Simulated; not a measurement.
# Calculated records

**Sr2C (model cell, started as antifluorite): the cell at rest**

Symmetry: Fm-3m, No. 225, cubic system. Conventional cell: a = 6.617 Å, b = 6.617 Å, c = 6.617 Å, α = 90.00°, β = 90.00°, γ = 90.00°. C has 8 Sr at 2.87 Å nearest. Nearest to Sr lie 4 C at 2.87 Å. Farther neighbours are not listed.

```xyz
3
Lattice="0.0000 3.3087 3.3087 3.3087 0.0000 3.3087 3.3087 3.3087 0.0000" Properties=species:S:1:pos:R:3 pbc="T T T"
C     0.0000    0.0000    0.0000
Sr    1.6543    1.6543    1.6543
Sr    4.9630    4.9630    4.9630
```

- method: DFT PBEsol, scalar-relativistic, plane waves, PAW
- program: unnamed code
- settings of one run: cutoff 420 eV, 12×12×12 k-mesh, Methfessel-Paxton occupations, smearing width 0.2 eV
- cost: 4 runs, 10 s in all on 4 threads of Arm Neoverse V2, shared host (the runs of this entry)
- notes: The structure was built from a prototype and need not be the compound’s stable phase. The starting cell was built on a prototype and not taken from a measurement, so the phase need not exist.
- space group after relaxation (within 0.01 Å): Fm-3m
- lattice constant a: 6.617 Å
- lattice constant b: 6.617 Å
- lattice constant c: 6.617 Å
- volume per atom: 24.1 Å³

The forces vanish by symmetry and the pressure is 0.001 GPa, within the tolerances set. The cell now holds 24.15 Å³/atom. The relaxation keeps the symmetry of its start, so it says nothing on stability against lower symmetry.

[Logs are printed without paths, hosts, clocks, repeated set-up lines and the standing remarks that a program may print on its own settings, such as how far it seeks lower states.]

[Hosts, paths, dates, database ids (printed as entryN), source tags and the programs' standing remarks are cut or masked in the printed files.]
